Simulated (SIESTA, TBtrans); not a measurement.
**5 atomic layers of ZnS(001), S-terminated, between Pt(100) leads (relaxed at zero bias, lead layers held): electron transport**

Which level of theory is enough for the transmission of 5 atomic layers of ZnS(001), S-terminated, between Pt(100) leads (relaxed at zero bias, lead layers held)? The current runs along the third cell vector; the first and last atoms are layers of the leads.

Calculated with SIESTA 5.4.2 and TBtrans 5.4.2; PBE, numerical atomic orbitals (DZP), PseudoDojo norm-conserving files converted to PSML; other levels are named step by step, in the first sound run; inputs show where later runs differ.

### Step 1. The structure

The cell holds 31 atoms: 26 Pt, 3 S and 2 Zn. Its edges and angles: a = 3.970 Å, b = 3.970 Å, c = 32.129 Å, α = 90.0°, β = 90.0°, γ = 90.0°. Regions: left electrode layer, 8 atoms (8 Pt); scattering region, 15 atoms (10 Pt, 3 S and 2 Zn); right electrode layer, 8 atoms (8 Pt). The structure's axis is c.

### Step 2. Relaxation with the leads held

The cell was put together by a script, and a conductance hangs on how the channel binds, so the channel relaxes first, in a cell of fixed length. The input lists the atoms that are held; the electrode layers are among them, since they must match the electrode run.

RELAX.fdf reads:

```
SystemLabel RELAX
NumberOfAtoms 31
NumberOfSpecies 3
%block ChemicalSpeciesLabel
  1 78 Pt
  2 16 S
  3 30 Zn
%endblock ChemicalSpeciesLabel
LatticeConstant 1.0 Ang
%block LatticeVectors
  3.970000 0.000000 0.000000
  0.000000 3.970000 0.000000
  0.000000 0.000000 32.128591
%endblock LatticeVectors
AtomicCoordinatesFormat Ang
%block AtomicCoordinatesAndAtomicSpecies
  0.000000 0.000000 0.992500 1
  1.985000 1.985000 0.992500 1
  1.985000 0.000000 2.977500 1
  0.000000 1.985000 2.977500 1
  0.000000 0.000000 4.962500 1
  1.985000 1.985000 4.962500 1
  1.985000 0.000000 6.947500 1
  0.000000 1.985000 6.947500 1
  0.000000 0.000000 8.932500 1
  1.985000 1.985000 8.932500 1
  1.985000 0.000000 10.917500 1
  0.000000 1.985000 10.917500 1
  0.000000 0.000000 12.420788 2
  1.985000 0.000000 13.746292 3
  1.985000 1.985000 15.071796 2
  0.000000 1.985000 16.397299 3
  0.000000 0.000000 17.722803 2
  1.985000 0.000000 19.226091 1
  0.000000 1.985000 19.226091 1
  0.000000 0.000000 21.211091 1
  1.985000 1.985000 21.211091 1
  1.985000 0.000000 23.196091 1
  0.000000 1.985000 23.196091 1
  0.000000 0.000000 25.181091 1
  1.985000 1.985000 25.181091 1
  1.985000 0.000000 27.166091 1
  0.000000 1.985000 27.166091 1
  0.000000 0.000000 29.151091 1
  1.985000 1.985000 29.151091 1
  1.985000 0.000000 31.136091 1
  0.000000 1.985000 31.136091 1
%endblock AtomicCoordinatesAndAtomicSpecies
XC.Functional GGA
XC.Authors PBE
PAO.BasisSize DZP
PAO.EnergyShift 0.01 Ry
PAO.SplitNorm 0.15
Mesh.Cutoff 200 Ry
ElectronicTemperature 1200 K
Spin non-polarized
MaxSCFIterations 100
SCF.MustConverge false
SCF.DM.Tolerance 0.001
SCF.H.Tolerance 0.01 eV
SCF.Mixer.Method Pulay
SCF.Mixer.Weight 0.1
SCF.Mixer.History 8
WriteMullikenPop 1
%block kgrid.MonkhorstPack
  4 0 0 0.0
  0 4 0 0.0
  0 0 1 0.0
%endblock kgrid.MonkhorstPack
Diag.ParallelOverK true
MD.TypeOfRun Broyden
MD.Steps 14
MD.MaxForceTol 0.1 eV/Ang
MD.MaxDispl 0.15 Ang
Geometry.Must.Converge false
WriteForces true
WriteMDXmol true
%block Geometry.Constraints
  atom [1 -- 8]
  atom [24 -- 31]
%endblock Geometry.Constraints
```

Run with:

```bash
> OMP_NUM_THREADS=1 mpirun -n 4 siesta RELAX.fdf > relax.out
```

The log of the run:

```text
[set-up: chosen lines alone; mixer, timer, moment and ruler lines and repeats of a warning are left out throughout]
                           *  WELCOME TO SIESTA  *
reinit: Reading from file RELAX.fdf
reinit: System Label: RELAX
Semicore shell(s) with  8 electrons included in the valence for Pt
Semicore shell(s) with  8 electrons included in the valence for Zn
%block PAO.Basis                 # Define Basis set
# WARNING: This information might be incomplete!
Pt                    5                    # Species label, number of l-shells
 n=5   0   1                         # n, l, Nzeta
   2.496
   1.000
 n=6   0   2                         # n, l, Nzeta
   6.393      4.658
   1.000      1.000
 n=5   1   1                         # n, l, Nzeta
   2.949
   1.000
 n=6   1   1                         # n, l, Nzeta
   6.393
   1.000
 n=5   2   2                         # n, l, Nzeta
   4.859      3.270
   1.000      1.000
S                     2                    # Species label, number of l-shells
 n=3   0   2                         # n, l, Nzeta
   4.449      3.085
   1.000      1.000
 n=3   1   2 P   1                   # n, l, Nzeta, Polarization, NzetaPol
   5.501      3.851
   1.000      1.000
Zn                    5                    # Species label, number of l-shells
 n=3   0   1                         # n, l, Nzeta
   2.063
   1.000
 n=4   0   2                         # n, l, Nzeta
   5.524      3.917
   1.000      1.000
 n=3   1   1                         # n, l, Nzeta
   2.281
   1.000
 n=4   1   1                         # n, l, Nzeta
   5.524
   1.000
 n=3   2   2                         # n, l, Nzeta
   3.525      2.132
   1.000      1.000
%endblock PAO.Basis
siesta: System type = bulk
initatomlists: Number of atoms, orbitals, and projectors:     31   571   922
redata: Spin configuration                          = none
redata: Mesh Cutoff                                 =   200.0000 Ry
redata: Max. number of SCF Iter                     =      100
Total number of electrons:   526.000000
siesta: k-grid: Number of k-points = 11
  [ 1 -- 8 ]
  [ 24 -- 31 ]
                        Begin Broyden opt. move =      0
Attempting to read DM from file... Failed...
InitMesh: MESH = 36 x 36 x 288 = 373248
InitMesh: Mesh cutoff (required, used) =   200.000   222.077 Ry
[...]
iscf     Eharris(eV)        E_KS(eV)     FreeEng(eV)     dDmax    Ef(eV) dHmax(eV)
   scf:    1  -104256.345636  -104506.032646  -104507.502214  1.106732  0.379024 33.898769
   scf:    2   -88166.120346   -99288.636703   -99289.488939  0.980721 -0.036531434.451587
   scf:    3  -104504.908320  -104573.223119  -104574.629424  0.789261 -0.275681 24.674300
   scf:    4  -104359.910487  -104534.263158  -104535.684393  0.211350 -0.351212 45.949332
   scf:    5  -104378.652905  -104550.870614  -104552.330626  0.341363 -1.200086 56.686250
   scf:    6  -104601.527343  -104618.301941  -104619.782865  0.079536 -1.231654 20.661514
   scf:    7  -104612.949812  -104625.788211  -104627.294040  0.120209 -1.611119 21.126260
   scf:    8  -104618.294539  -104628.203329  -104629.719414  0.064800 -1.692823  9.706631
   scf:    9  -104553.815620  -104607.244905  -104608.790123  0.110429 -1.882811 38.860581
   scf:   10  -104645.265204  -104634.458833  -104636.017731  0.044414 -1.901752  9.838901
   scf:   11  -104636.118602  -104636.527733  -104638.091003  0.017595 -1.925131  0.986760
   scf:   12  -104636.356033  -104636.537930  -104638.102601  0.009101 -1.954198  1.795739
[... 96 or more further cycles, with the geometry moves between them ...]
   scf:    6  -104658.449873  -104583.931675  -104585.462751  0.061114 -2.034119 49.111391
   scf:    7  -104624.144230  -104605.940288  -104607.481509  0.022559 -2.037354 36.533593
   scf:    8  -104639.869979  -104625.224708  -104626.775894  0.021312 -2.038570 22.149753
   scf:    9  -104634.623875  -104630.285676  -104631.840134  0.008597 -2.037843 16.658897
   scf:   10  -104638.296348  -104636.653922  -104638.213794  0.022173 -2.035058  2.599606
   scf:   11  -104636.778596  -104636.799831  -104638.359571  0.003552 -2.034016  0.173586
   scf:   12  -104636.799356  -104636.800603  -104638.360189  0.000652 -2.033566  0.137873
   scf:   13  -104636.794630  -104636.799185  -104638.359187  0.000755 -2.032953  0.237924
   scf:   14  -104636.801111  -104636.800789  -104638.360596  0.000597 -2.033122  0.019855
   scf:   15  -104636.800721  -104636.800761  -104638.360614  0.000211 -2.033043  0.021671
   scf:   16  -104636.800733  -104636.800754  -104638.360613  0.000111 -2.033024  0.028209
   scf:   17  -104636.800713  -104636.800744  -104638.360640  0.000234 -2.032912  0.005922
SCF Convergence by DM+H criterion
max |DM_out - DM_in|         :     0.0002340328
max |H_out - H_in|      (eV) :     0.0059216865
SCF cycle converged after 17 iterations
[...]
siesta: E_KS(eV) =          -104636.8007
[...]
Max    0.059791    constrained
[...]
outcoor: Relaxed atomic coordinates (Ang):
[...]
siesta: Final energy (eV):
siesta:  Band Struct. =  -17090.371228
siesta:       Kinetic =   31707.258811
siesta:       Hartree =   50351.030739
siesta:         Edftu =       0.000000
siesta:       Eso     =       0.000000
siesta:    Ext. field =       0.000000
siesta:         Exch. =  -17181.050885
siesta:         Corr. =   -1107.718140
siesta:     Bulk bias =       0.000000
siesta:   Exch.-corr. =  -18288.769025
siesta:  Ion-electron = -135823.242738
siesta:       Ion-ion =  -32583.078531
siesta:       Ekinion =       0.000000
siesta: D3 dispersion =       0.000000
siesta:         Total = -104636.800744
siesta:         Fermi =      -2.032912
siesta: Atomic forces (eV/Ang):
siesta:      1   -0.000000    0.000000    0.015953
siesta:      2   -0.000000    0.000000   -0.054207
siesta:      3    0.000000   -0.000000   -0.009066
siesta:      4   -0.000000    0.000000   -0.002841
siesta:      5    0.000000   -0.000000   -0.090961
siesta:      6   -0.000000   -0.000000    0.144924
siesta:      7   -0.000000    0.000000   -0.071646
siesta:      8    0.000000   -0.000000   -0.223978
siesta:      9   -0.000000    0.000000   -0.005481
siesta:     10   -0.000000   -0.000000    0.035399
siesta:     11    0.000000    0.000000    0.052037
siesta:     12   -0.000000   -0.000000    0.059791
siesta:     13   -0.000000   -0.000000    0.028514
siesta:     14    0.000001   -0.000000    0.027738
siesta:     15    0.000000    0.000000    0.003712
siesta:     16    0.000001    0.000001   -0.014700
siesta:     17    0.000000   -0.000000   -0.022527
siesta:     18   -0.000000   -0.000001   -0.014259
siesta:     19    0.000000    0.000000    0.026268
siesta:     20   -0.000000    0.000000    0.034025
siesta:     21    0.000000   -0.000000   -0.047746
siesta:     22   -0.000000    0.000000   -0.007843
siesta:     23   -0.000000   -0.000000   -0.019790
siesta:     24    0.000000   -0.000000    0.209371
siesta:     25    0.000000   -0.000000   -0.021517
siesta:     26   -0.000000   -0.000000   -0.021151
siesta:     27   -0.000000   -0.000000   -0.011328
siesta:     28   -0.000000    0.000000   -0.021606
siesta:     29    0.000000   -0.000000    0.049291
siesta:     30    0.000000    0.000000    0.026356
siesta:     31    0.000000   -0.000000    0.017583
siesta: ----------------------------------------
siesta:    Tot    0.000000    0.000001    0.070319
[...]
WARNING: BASIS_ENTHALPY and BASIS_HARRIS_ENTHALPY files are deprecated. They will be removed in future releases.
[...]
Mulliken Atomic Populations:
Atom #   charge [q] valence [e]  Species
     1    -0.000394   18.000394  Pt
     2     0.000475   17.999525  Pt
     3     0.000410   17.999590  Pt
     4     0.000015   17.999985  Pt
     5     0.002829   17.997171  Pt
     6    -0.002162   18.002162  Pt
     7    -0.003791   18.003791  Pt
     8    -0.004350   18.004350  Pt
     9    -0.038357   18.038357  Pt
    10    -0.017258   18.017258  Pt
    11    -0.100532   18.100532  Pt
    12     0.041901   17.958099  Pt
    13    -0.171632    6.171632  S
    14     0.488166   19.511834  Zn
    15    -0.389501    6.389501  S
    16     0.488103   19.511897  Zn
    17    -0.172426    6.172426  S
    18     0.040737   17.959263  Pt
    19    -0.102200   18.102200  Pt
    20    -0.035329   18.035329  Pt
    21    -0.014215   18.014215  Pt
    22    -0.005706   18.005706  Pt
    23    -0.004860   18.004860  Pt
    24     0.001539   17.998461  Pt
    25    -0.002982   18.002982  Pt
    26     0.000440   17.999560  Pt
    27     0.000947   17.999053  Pt
    28    -0.000393   18.000393  Pt
    29     0.000476   17.999524  Pt
    30     0.000045   17.999955  Pt
    31     0.000002   17.999998  Pt
--------------------
 Total    -0.000000
[...]
Job completed
Job completed
```

It took 6 min on 4 MPI ranks of Arm Neoverse V1, shared host; peak memory 1.1 GiB.

Relaxation path:

| step | energy less that of the first step (eV) |
| --- | --- |
| 1 | 0.0000 |
| 2 | -0.0574 |
| 3 | -0.1534 |
| 4 | -0.1765 |
| 5 | -0.1830 |

The atoms that moved most (Å):

| atom | dx | dy | dz | length |
| --- | --- | --- | --- | --- |
| Pt12 | 0.000 | 0.000 | 0.113 | 0.113 |
| Pt18 | 0.000 | 0.000 | -0.112 | 0.112 |
| Pt19 | 0.000 | 0.000 | 0.080 | 0.080 |
| Pt11 | 0.000 | 0.000 | -0.077 | 0.077 |
| Pt21 | 0.000 | 0.000 | 0.070 | 0.070 |
| Pt10 | 0.000 | 0.000 | -0.062 | 0.062 |
| S13 | 0.000 | 0.000 | 0.038 | 0.038 |
| S17 | 0.000 | 0.000 | -0.036 | 0.036 |

Final coordinates:

```cif
data_structure
_symmetry_space_group_name_H-M 'P 1'
_symmetry_Int_Tables_number 1
_cell_length_a 3.9700
_cell_length_b 3.9700
_cell_length_c 32.1286
_cell_angle_alpha 90.000
_cell_angle_beta 90.000
_cell_angle_gamma 90.000
_cell_volume 506.38
loop_
_atom_site_label
_atom_site_type_symbol
_atom_site_fract_x
_atom_site_fract_y
_atom_site_fract_z
_atom_site_occupancy
Pt1 Pt 0.00000 0.00000 0.03089 1
Pt2 Pt 0.50000 0.50000 0.03089 1
Pt3 Pt 0.50000 0.00000 0.09267 1
Pt4 Pt 0.00000 0.50000 0.09267 1
Pt5 Pt 0.00000 0.00000 0.15446 1
Pt6 Pt 0.50000 0.50000 0.15446 1
Pt7 Pt 0.50000 0.00000 0.21624 1
Pt8 Pt 0.00000 0.50000 0.21624 1
Pt9 Pt 0.00000 0.00000 0.27868 1
Pt10 Pt 0.50000 0.50000 0.27610 1
Pt11 Pt 0.50000 0.00000 0.33742 1
Pt12 Pt 0.00000 0.50000 0.34332 1
S13 S 0.00000 0.00000 0.38779 1
Zn14 Zn 0.50000 0.00000 0.42865 1
S15 S 0.50000 0.50000 0.46916 1
Zn16 Zn 0.00000 0.50000 0.50974 1
S17 S 0.00000 0.00000 0.55049 1
Pt18 Pt 0.50000 0.00000 0.59492 1
Pt19 Pt 0.00000 0.50000 0.60091 1
Pt20 Pt 0.00000 0.00000 0.65982 1
Pt21 Pt 0.50000 0.50000 0.66238 1
Pt22 Pt 0.50000 0.00000 0.72274 1
Pt23 Pt 0.00000 0.50000 0.72227 1
Pt24 Pt 0.00000 0.00000 0.78376 1
Pt25 Pt 0.50000 0.50000 0.78376 1
Pt26 Pt 0.50000 0.00000 0.84554 1
Pt27 Pt 0.00000 0.50000 0.84554 1
Pt28 Pt 0.00000 0.00000 0.90733 1
Pt29 Pt 0.50000 0.50000 0.90733 1
Pt30 Pt 0.50000 0.00000 0.96911 1
Pt31 Pt 0.00000 0.50000 0.96911 1
```

This step gave:

```yaml
free_energy: -104638.3606 eV
fermi_energy: -2.033 eV
orbitals: 571
largest_force_component_on_a_free_atom: 0.05979 eV/Å
geometry_steps: 6
```

The path lists 5 of the run's 6 geometries; the energy of the last one is missing from the table. From the first geometry to the last the energy changes by -0.188 eV.

### Step 3. Bulk run of the lead

This step: PBE, numerical atomic orbitals (DZP), PseudoDojo norm-conserving files converted to PSML; periodic bulk run (SIESTA 5.4.2).

System of this step: principal layer of the lead. The cell holds 8 atoms: 8 Pt. Its edges and angles: a = 3.970 Å, b = 3.970 Å, c = 7.940 Å, α = 90.0°, β = 90.0°, γ = 90.0°. The structure's axis is c.

The half-infinite leads enter through self-energies, which come from the Hamiltonian of one bulk principal layer. This run also gives the lead's Fermi level, to which the junction is matched.

ELEC.fdf reads:

```
SystemLabel ELEC
NumberOfAtoms 8
NumberOfSpecies 3
%block ChemicalSpeciesLabel
  1 78 Pt
  2 16 S
  3 30 Zn
%endblock ChemicalSpeciesLabel
LatticeConstant 1.0 Ang
%block LatticeVectors
  3.970000 0.000000 0.000000
  0.000000 3.970000 0.000000
  0.000000 0.000000 7.940000
%endblock LatticeVectors
AtomicCoordinatesFormat Ang
%block AtomicCoordinatesAndAtomicSpecies
  0.000000 0.000000 0.992500 1
  1.985000 1.985000 0.992500 1
  1.985000 0.000000 2.977500 1
  0.000000 1.985000 2.977500 1
  0.000000 0.000000 4.962500 1
  1.985000 1.985000 4.962500 1
  1.985000 0.000000 6.947500 1
  0.000000 1.985000 6.947500 1
%endblock AtomicCoordinatesAndAtomicSpecies
XC.Functional GGA
XC.Authors PBE
PAO.BasisSize DZP
PAO.EnergyShift 0.01 Ry
PAO.SplitNorm 0.15
Mesh.Cutoff 300 Ry
ElectronicTemperature 300 K
Spin non-polarized
MaxSCFIterations 200
SCF.MustConverge true
SCF.DM.Tolerance 0.0001
SCF.H.Tolerance 0.001 eV
SCF.Mixer.Method Pulay
SCF.Mixer.Weight 0.05
SCF.Mixer.History 10
WriteMullikenPop 1
%block kgrid.MonkhorstPack
  8 0 0 0.0
  0 8 0 0.0
  0 0 12 0.0
%endblock kgrid.MonkhorstPack
Diag.ParallelOverK true
TS.HS.Save true
TS.DE.Save true
```

Run with:

```bash
> OMP_NUM_THREADS=1 mpirun -n 4 siesta ELEC.fdf > periodic.lead.out
```

The log of the run:

```text
[set-up: chosen lines alone; mixer, timer, moment and ruler lines and repeats of a warning are left out throughout]
                           *  WELCOME TO SIESTA  *
reinit: Reading from file ELEC.fdf
reinit: System Label: ELEC
Semicore shell(s) with  8 electrons included in the valence for Pt
Semicore shell(s) with  8 electrons included in the valence for Zn
%block PAO.Basis                 # Define Basis set
# WARNING: This information might be incomplete!
Pt                    5                    # Species label, number of l-shells
 n=5   0   1                         # n, l, Nzeta
   2.496
   1.000
 n=6   0   2                         # n, l, Nzeta
   6.393      4.658
   1.000      1.000
 n=5   1   1                         # n, l, Nzeta
   2.949
   1.000
 n=6   1   1                         # n, l, Nzeta
   6.393
   1.000
 n=5   2   2                         # n, l, Nzeta
   4.859      3.270
   1.000      1.000
S                     2                    # Species label, number of l-shells
 n=3   0   2                         # n, l, Nzeta
   4.449      3.085
   1.000      1.000
 n=3   1   2 P   1                   # n, l, Nzeta, Polarization, NzetaPol
   5.501      3.851
   1.000      1.000
Zn                    5                    # Species label, number of l-shells
 n=3   0   1                         # n, l, Nzeta
   2.063
   1.000
 n=4   0   2                         # n, l, Nzeta
   5.524      3.917
   1.000      1.000
 n=3   1   1                         # n, l, Nzeta
   2.281
   1.000
 n=4   1   1                         # n, l, Nzeta
   5.524
   1.000
 n=3   2   2                         # n, l, Nzeta
   3.525      2.132
   1.000      1.000
%endblock PAO.Basis
siesta: System type = bulk
initatomlists: Number of atoms, orbitals, and projectors:      8   152   256
redata: Spin configuration                          = none
redata: Mesh Cutoff                                 =   300.0000 Ry
redata: Max. number of SCF Iter                     =      200
Total number of electrons:   144.000000
siesta: k-grid: Number of k-points = 424
Attempting to read DM from file... Failed...
InitMesh: MESH = 48 x 48 x 90 = 207360
InitMesh: Mesh cutoff (required, used) =   300.000   355.096 Ry
[...]
iscf     Eharris(eV)        E_KS(eV)     FreeEng(eV)     dDmax    Ef(eV) dHmax(eV)
   scf:    1   -28371.127373   -28402.120645   -28402.149347  1.024533  0.466691  9.488851
   scf:    2   -28409.007988   -28405.614736   -28405.644278  0.077536  0.211273  8.510720
   scf:    3   -28426.274392   -28419.865586   -28419.902505  0.588561 -2.044163  0.101860
   scf:    4   -28419.871325   -28419.872344   -28419.909075  0.014690 -1.982768  0.155258
   scf:    5   -28419.874592   -28419.873744   -28419.911260  0.011533 -2.054573  0.011317
   scf:    6   -28419.873745   -28419.873745   -28419.911264  0.000118 -2.055221  0.009503
   scf:    7   -28419.873738   -28419.873744   -28419.911273  0.000676 -2.060501  0.000355
mix: Pulay -- inversion failed, > SVD [rank/size] 3 / 6
   scf:    8   -28419.873744   -28419.873744   -28419.911273  0.000019 -2.060435  0.000077
SCF Convergence by DM+H criterion
max |DM_out - DM_in|         :     0.0000192685
max |H_out - H_in|      (eV) :     0.0000774602
SCF cycle converged after 8 iterations
[...]
siesta: E_KS(eV) =           -28419.8737
[...]
Max    0.005025    constrained
[...]
siesta: Final energy (eV):
siesta:  Band Struct. =   -4672.665857
siesta:       Kinetic =    8100.713363
siesta:       Hartree =    4254.473955
siesta:         Edftu =       0.000000
siesta:       Eso     =       0.000000
siesta:    Ext. field =       0.000000
siesta:         Exch. =   -4855.865259
siesta:         Corr. =    -313.940213
siesta:     Bulk bias =       0.000000
siesta:   Exch.-corr. =   -5169.805471
siesta:  Ion-electron =  -17576.542011
siesta:       Ion-ion =  -18028.713579
siesta:       Ekinion =       0.000000
siesta: D3 dispersion =       0.000000
siesta:         Total =  -28419.873744
siesta:         Fermi =      -2.060435
[...]
WARNING: BASIS_ENTHALPY and BASIS_HARRIS_ENTHALPY files are deprecated. They will be removed in future releases.
[...]
Mulliken Atomic Populations:
Atom #   charge [q] valence [e]  Species
     1     0.000000   18.000000  Pt
     2    -0.000000   18.000000  Pt
     3     0.000000   18.000000  Pt
     4    -0.000000   18.000000  Pt
     5     0.000000   18.000000  Pt
     6    -0.000000   18.000000  Pt
     7     0.000000   18.000000  Pt
     8    -0.000000   18.000000  Pt
--------------------
 Total     0.000000
[...]
Job completed
Job completed
```

Elapsed: 25 s, on 4 MPI ranks; peak memory 0.83 GiB.

Numbers from this step:

```
free energy                                    : -28419.9113 eV
Fermi energy                                   : -2.060 eV
orbitals                                       : 152
largest coupling past the next principal layer : 0 eV
```

SIESTA lists orbital radii in bohr. The longest on the lead's atoms, 6.39 bohr, is 3.38 Å, so two such orbitals overlap up to 6.77 Å; the nearest atoms of layers two apart are 10.12 Å apart. The projectors of the pseudopotentials let the Hamiltonian reach a little farther than the overlap.

A principal layer may touch only the next one. The stored Hamiltonian has no element past the next layer.

(Continued in part 2 of 3.)

[Logs are printed without paths, hosts, clocks, repeated set-up lines and the standing remarks that a program may print on its own settings, such as how far it seeks lower states.]

[Hosts, paths, dates, database ids (printed as entryN), source tags and the programs' standing remarks are cut or masked in the printed files.]

[The hand estimate by Mott's formula is printed only where it lies within 25 % of the full integral.]
